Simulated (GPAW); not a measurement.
# Calculated records

```json
{"subject": "Li/Mo(100): work function by functional and basis", "lattice_ang": [[3.15, 0.0, 0.0], [0.0, 3.15, 0.0], [0.0, 0.0, 22.251]], "atoms": [["Mo", 0.0, 0.0, 0.3146], ["Mo", 0.5, 0.5, 0.3854], ["Mo", 0.0, 0.0, 0.4562], ["Mo", 0.5, 0.5, 0.5285], ["Mo", 0.0, 1.0, 0.5934], ["Li", 0.5, 0.5, 0.6753]], "method": "GPAW, PAW setups; slab in vacuum (and 2 further levels or steps)", "program": "GPAW 26.7.0", "settings_of_one_run": "mode pw, cutoff 400 eV, PBE, k mesh (10, 10), fermi-dirac smearing, smearing width 0.1 eV, nbands 300, dipole on, probe 4.8 Å", "cost": "9 runs, 2.8 h in all on 1 thread of Arm Neoverse V1, shared host (the runs of this entry)", "notes": "The in-plane lattice was kept as typed, which isn’t the functional’s own and leaves some strain; spin-orbit coupling and temperature are left out.", "results": {"work_function_upper_and_lower_face": "3.093 and 3.966 eV", "dipole_along_the_normal": "0.0480 e Å"}}
```

[Logs are printed without paths, hosts, clocks, repeated set-up lines and the standing remarks that a program may print on its own settings, such as how far it seeks lower states.]

[Hosts, paths, dates, database ids (printed as entryN), source tags and the programs' standing remarks are cut or masked in the printed files.]
